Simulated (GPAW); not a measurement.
## H2 in line between two Li chains: current against bias, fitted and tested on a withheld row

System: H2 in line between two Li chains, 10 Li and 2 H in the cell. Cell as run: a = 9.000, b = 9.000, c = 30.650 Å, angles 90.0, 90.0, 90.0°, 12 atoms. From the study “Ballistic transport through H2 in line between two Li chains, cheap and dear”.

Method: GPAW LCAO, PAW setups; Landauer transmission from Green's functions with principal layers (ASE), zero bias; GPAW LCAO, PAW setups; Landauer transmission from Green's functions with principal layers (ASE), zero bias (GPAW 26.7.0). Settings shared by all rows: DZP basis, PBE, grid spacing 0.2 Å, smearing width 0.1 eV, energies (-2, 2, 0.05) eV, broadening 0.0001 eV, 1×1×3 SCF mesh, 13 k-points along the leads, period 8.85 Å, temperature 300 K. The geometry was built from estimated bond lengths and not relaxed, so the numbers describe this model structure. The currents use the zero-bias T(E) throughout, which holds only while the bias is small against the distance to the nearest feature.

Current through one cell, from the zero-bias transmission. not self-consistent under bias; the bias window is split evenly.

Results; the value marked ? is withheld:

```tsv
bias (V)	current (μA)
0.1	5.49
0.2	10.96
0.5	26.93
1	?
1.5	75.35
2	94.46
```

Fit the rows given and predict the current at bias = 1 V.

**Law.** With a transmission fixed at zero bias and a window split evenly, the current is odd in the bias: the first term is the conductance and the next ones follow the change of the transmission across the window. In symbols, I = c1 V + c3 V³ + c5 V⁵, with current in μA.

**Fit.** Least squares on 5 rows gives c1 = 54.4512, c3 = -1.9662 and c5 = 0.040261.

```tsv
bias (V)	computed	fit	computed − fit
0.1	5.49	5.443	0.047
0.2	10.96	10.875	0.085
0.5	26.93	26.981	-0.051
1.5	75.35	75.347	0.003
2	94.46	94.461	-0.001
```

In this fit the linear term is a conductance of 0.703 G₀ (G₀ = 77.48 μS).

**Prediction.** At bias = 1 V the law predicts 52.525 μA. The computed value is 51.84 μA, 0.685 below the prediction (1.3 % of it). The row lies between fitted rows, so this is an interpolation. The miss is 14 times the rms residual of the fit, 0.049.

Measured cost: 20 s on 1 thread of Arm Neoverse V2, shared host (GPAW, transmission, PBE, LCAO, Li5H, 12 atoms, k-mesh 1×1×3, basis dzp, transverse mesh 1×1).

[Logs are printed without paths, hosts, clocks, repeated set-up lines and the standing remarks that a program may print on its own settings, such as how far it seeks lower states.]

[Hosts, paths, dates, database ids (printed as entryN), source tags and the programs' standing remarks are cut or masked in the printed files.]
